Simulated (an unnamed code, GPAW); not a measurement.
# YCl3 bilayer, AB: simulated STM images, part 2 of 3

Aim: Tersoff-Hamann images of YCl3 bilayer, AB at several biases.

GPAW 26.7.0 and the unnamed code; unnamed-code plane waves; layer without images along its normal, relaxation of atoms and in-plane cell, with D3(BJ) dispersion; PAW set soft_1 (the session's first sound run).

So far. Step 2 (Relaxing the atoms): The relaxation lowered the energy of the cell by 2.20 eV.

## Step 3: The slab's potential

With the geometry fixed, the planar mean of the potential gives the vacuum level on each side.

This step: GPAW, PAW setups; slab in vacuum (GPAW 26.7.0).

The cell differs from the one that the last finished run ended in (c 43.074 → 22.948 Å).

File run.py:

```python
import json
import numpy as np
from ase import Atoms
from ase.dft.stm import STM
from gpaw import GPAW, PW

slab = Atoms(
    ['Cl', 'Cl', 'Cl', 'Y', 'Y', 'Cl', 'Cl', 'Cl', 'Cl', 'Cl', 'Cl', 'Y', 'Y', 'Cl', 'Cl', 'Cl'],
    positions=[
        [4.35275, -0.00238, 7.00000],
        [-2.17431, 3.77078, 7.00000],
        [1.24697, 2.16457, 7.00000],
        [-0.00000, 3.95531, 8.49217],
        [3.42540, 1.97766, 8.48777],
        [2.46898, 0.00303, 9.96131],
        [-1.23711, 2.13668, 9.96131],
        [2.19354, 3.79326, 9.96131],
        [0.95643, 1.97463, 12.98629],
        [1.23711, 5.77395, 12.98629],
        [-2.19354, 4.11737, 12.98629],
        [-0.00000, -0.00000, 14.45982],
        [-0.00000, 3.95531, 14.45543],
        [-0.92735, 1.98004, 15.94759],
        [2.17431, 4.13984, 15.94759],
        [-1.24697, 5.74606, 15.94759]],
    cell=[[6.8508, 0.0, 0.0], [-3.4254, 5.93297, -0.0], [0.0, -0.0, 22.9476]],
    pbc=[True, True, False])

slab.calc = GPAW(mode=PW(400), xc='PBE', kpts={'size': (6, 6, 1), 'gamma': True},
                 occupations={'name': 'fermi-dirac', 'width': 0.05}, nbands='160%',
                 convergence={'density': 1e-05}, maxiter=200,
                 poissonsolver={'dipolelayer': 'xy'},
                 symmetry={'tolerance': 1e-3}, txt='slab.txt')
result = {}
energy = slab.get_potential_energy()
fermi = slab.calc.get_fermi_level()
v = slab.calc.get_electrostatic_potential().mean((0, 1)) - fermi
n = slab.calc.get_pseudo_density().mean((0, 1))
L = slab.cell[2, 2]
z = np.arange(len(v)) * L / len(v)
low, high = slab.positions[:, 2].min(), slab.positions[:, 2].max()
below, above = np.interp([low - 4.8, high + 4.8], z, v)
slopes = [np.interp(x, z, np.gradient(v, z)) for x in (low - 4.8, high + 4.8)]
eps = np.array([[slab.calc.get_eigenvalues(k, s) for k in range(len(slab.calc.get_ibz_k_points()))]
                for s in range(slab.calc.get_number_of_spins())]) - fermi
top, bottom = eps[eps < 0].max(), eps[eps > 0].min()
dipole = slab.get_dipole_moment()[2]
print(f'energy {energy:.4f} eV, Fermi level {fermi:.4f} eV, dipole {dipole:.5f} e A')
print(f'potential 4.8 A off the faces, from the Fermi level: lower {below:.4f} eV, upper {above:.4f} eV')
print(f'slope of the potential there: lower {slopes[0]:.5f}, upper {slopes[1]:.5f} eV/A')
print(f'nearest levels on the mesh: {top:.4f} and {bottom:.4f} eV')
print('magnetic moment', round(slab.get_magnetic_moment(), 3))
result.update(energy=energy, fermi=fermi, dipole=dipole, below=below, above=above, slopes=slopes, edges=[top, bottom],
              z=z.tolist(), v=v.tolist(), n=n.tolist(), positions=slab.positions.tolist(),
              forces=slab.get_forces(apply_constraint=False).tolist(), moments=slab.get_magnetic_moments().tolist())

# Images need the states of the whole zone, up to time reversal
slab.calc = slab.calc.fixed_density(symmetry={'point_group': False}, txt='states.txt', nbands='250%',
                                    convergence={'bands': 'CBM+1.8'})
stm = STM(slab)
result['stm'] = []
for bias in [-2.0, -1.0, 1.5]:
    height = high + 3.0
    current = stm.get_averaged_current(bias, height)
    x, y, h = stm.scan(bias, current)
    i, f = divmod(height / L * stm.ldos.shape[2], 1)
    I = abs((1 - f) * stm.ldos[:, :, int(i)] + f * stm.ldos[:, :, int(i) + 1])
    print(f'bias {bias} V: mean current at 3.0 A {current:.4e}, corrugation {np.ptp(h):.4f} A')
    result['stm'].append(dict(bias=bias, current=current, h=(h - high).tolist(), I=I.tolist()))
json.dump(result, open('result.json', 'w'))
```

Started as:

```
$ OMP_NUM_THREADS=1 OPENBLAS_NUM_THREADS=1 python run.py
```

The program printed:

```text
energy -77.1347 eV, Fermi level -1.5588 eV, dipole 0.00017 e A
potential 4.8 A off the faces, from the Fermi level: lower 5.8132 eV, upper 5.8132 eV
slope of the potential there: lower -0.00004, upper 0.00004 eV/A
nearest levels on the mesh: -2.4839 and 2.4307 eV
magnetic moment 0.0
bias -2.0 V: mean current at 3.0 A 0.0000e+00, corrugation 0.0000 A
bias -1.0 V: mean current at 3.0 A 0.0000e+00, corrugation 0.0000 A
bias 1.5 V: mean current at 3.0 A 0.0000e+00, corrugation 0.0000 A
```

Numbers from this step:

```yaml
dipole_along_the_normal: 1.72e-4 e·Å
levels_nearest_the_fermi_level_on_the_mesh: -2.484, 2.431 eV from the Fermi level
upper_work_function: 5.813 eV
lower_work_function: 5.813 eV
upper_ionisation_energy: 8.297 eV
```

The electrostatic potential energy of an electron (without an applied field's), less the Fermi level, planar mean by z:

z (Å), electrostatic potential energy of an electron (without an applied field's), less the Fermi level, planar mean (eV) and a bar from the least value:
```
      0.0        5.8 ##############################
      0.5        5.8 ##############################
      1.0        5.8 ##############################
      1.5        5.8 ##############################
      2.0        5.8 ##############################
      2.5        5.8 ##############################
      3.0        5.8 ##############################
      3.5        5.8 ##############################
      4.0        5.8 ##############################
      4.5        5.8 ##############################
      5.0        5.8 ##############################
      5.5        5.6 ##############################
      6.0        4.6 ############################
      6.5       -0.3 ###################
      7.0      -10.5 
      7.5       -3.2 #############
      8.0       -3.7 #############
      8.5       -7.9 #####
      9.0       -3.6 #############
      9.5       -3.8 ############
     10.0      -10.4 
     10.5        0.3 ####################
     11.0        4.7 ############################
     11.5        5.3 #############################
     12.0        4.5 ############################
     12.5       -0.7 ##################
     13.0      -10.5 
     13.5       -3.2 ##############
     14.0       -4.1 ############
     14.5       -7.8 #####
     15.0       -3.2 ##############
     15.5       -3.8 ############
     16.0      -10.1 #
     16.5        0.6 ####################
     17.0        4.8 ############################
     17.5        5.6 ##############################
     18.0        5.8 ##############################
     18.5        5.8 ##############################
     19.0        5.8 ##############################
     19.5        5.8 ##############################
     20.0        5.8 ##############################
     20.5        5.8 ##############################
     21.0        5.8 ##############################
     21.5        5.8 ##############################
     22.0        5.8 ##############################
     22.5        5.8 ##############################
```

Table of pseudo valence density, planar mean by z:

```
z (Å)  pseudo valence density, planar mean (e/Å³)
 0.00                                     -8.7e-7
 0.64                                      8.6e-7
 1.27                                     -6.1e-7
 1.91                                           0
 2.55                                      7.6e-7
 2.97                                      3.0e-6
 3.61                                      2.1e-5
 4.25                                      1.9e-4
 4.89                                     0.00165
 5.52                                      0.0147
 6.16                                       0.123
 6.80                                       0.349
 7.44                                       0.359
 8.07                                       0.314
 8.50                                       0.463
 9.14                                       0.278
 9.77                                       0.368
10.41                                       0.305
11.05                                      0.0586
11.69                                      0.0333
12.32                                       0.202
12.96                                       0.335
13.60                                       0.312
14.24                                       0.404
14.66                                       0.410
15.30                                       0.299
15.94                                       0.336
16.57                                       0.219
17.21                                      0.0306
17.85                                     0.00343
18.49                                      3.9e-4
19.12                                      4.7e-5
19.76                                      4.9e-6
20.19                                      1.1e-6
20.82                                           0
21.46                                      6.1e-7
22.10                                     -7.5e-7
22.74                                      9.1e-7
```

Force by atom:

```
atom  x (eV/Å)  y (eV/Å)  z (eV/Å)    size
 Cl1   -0.0107    0.0044   -0.0320  0.0341
 Cl2    0.0015   -0.0115   -0.0320  0.0341
 Cl3    0.0092    0.0071   -0.0320  0.0341
  Y4    0.0000    0.0000   -0.0544  0.0544
  Y5    0.0000    0.0000   -0.0541  0.0541
 Cl6    0.0171   -0.0007   -0.0320  0.0363
 Cl7   -0.0079    0.0152   -0.0320  0.0363
 Cl8   -0.0092   -0.0145   -0.0320  0.0363
 Cl9   -0.0172    0.0007    0.0321  0.0364
Cl10    0.0080   -0.0152    0.0321  0.0364
Cl11    0.0092    0.0145    0.0321  0.0364
 Y12    0.0000    0.0000    0.0541  0.0541
 Y13    0.0000    0.0000    0.0544  0.0544
Cl14    0.0108   -0.0045    0.0319  0.0339
Cl15   -0.0015    0.0116    0.0319  0.0339
Cl16   -0.0093   -0.0071    0.0319  0.0339
```

The layer is gapped, so the Fermi level lies somewhere inside the gap, set by smearing and numerics, and these work functions are no property of the material; the band edges below the vacuum level are. The potential is flat to 3.5e-5 eV/Å where it is read, so the vacuum is wide enough. The geometry is the other program's minimum (found with a dispersion term); here the largest force on a free atom is 0.054 eV/Å. At -2, -1 and 1.5 V the search found no usable constant-current contour near the set height, since the window lies inside the gap and carries no current, so the printed corrugation is no image; it is left out.

(Part 2 of 3 ends here.)

[Logs are printed without paths, hosts, clocks, repeated set-up lines and the standing remarks that a program may print on its own settings, such as how far it seeks lower states.]

[Hosts, paths, dates, database ids (printed as entryN), source tags and the programs' standing remarks are cut or masked in the printed files.]
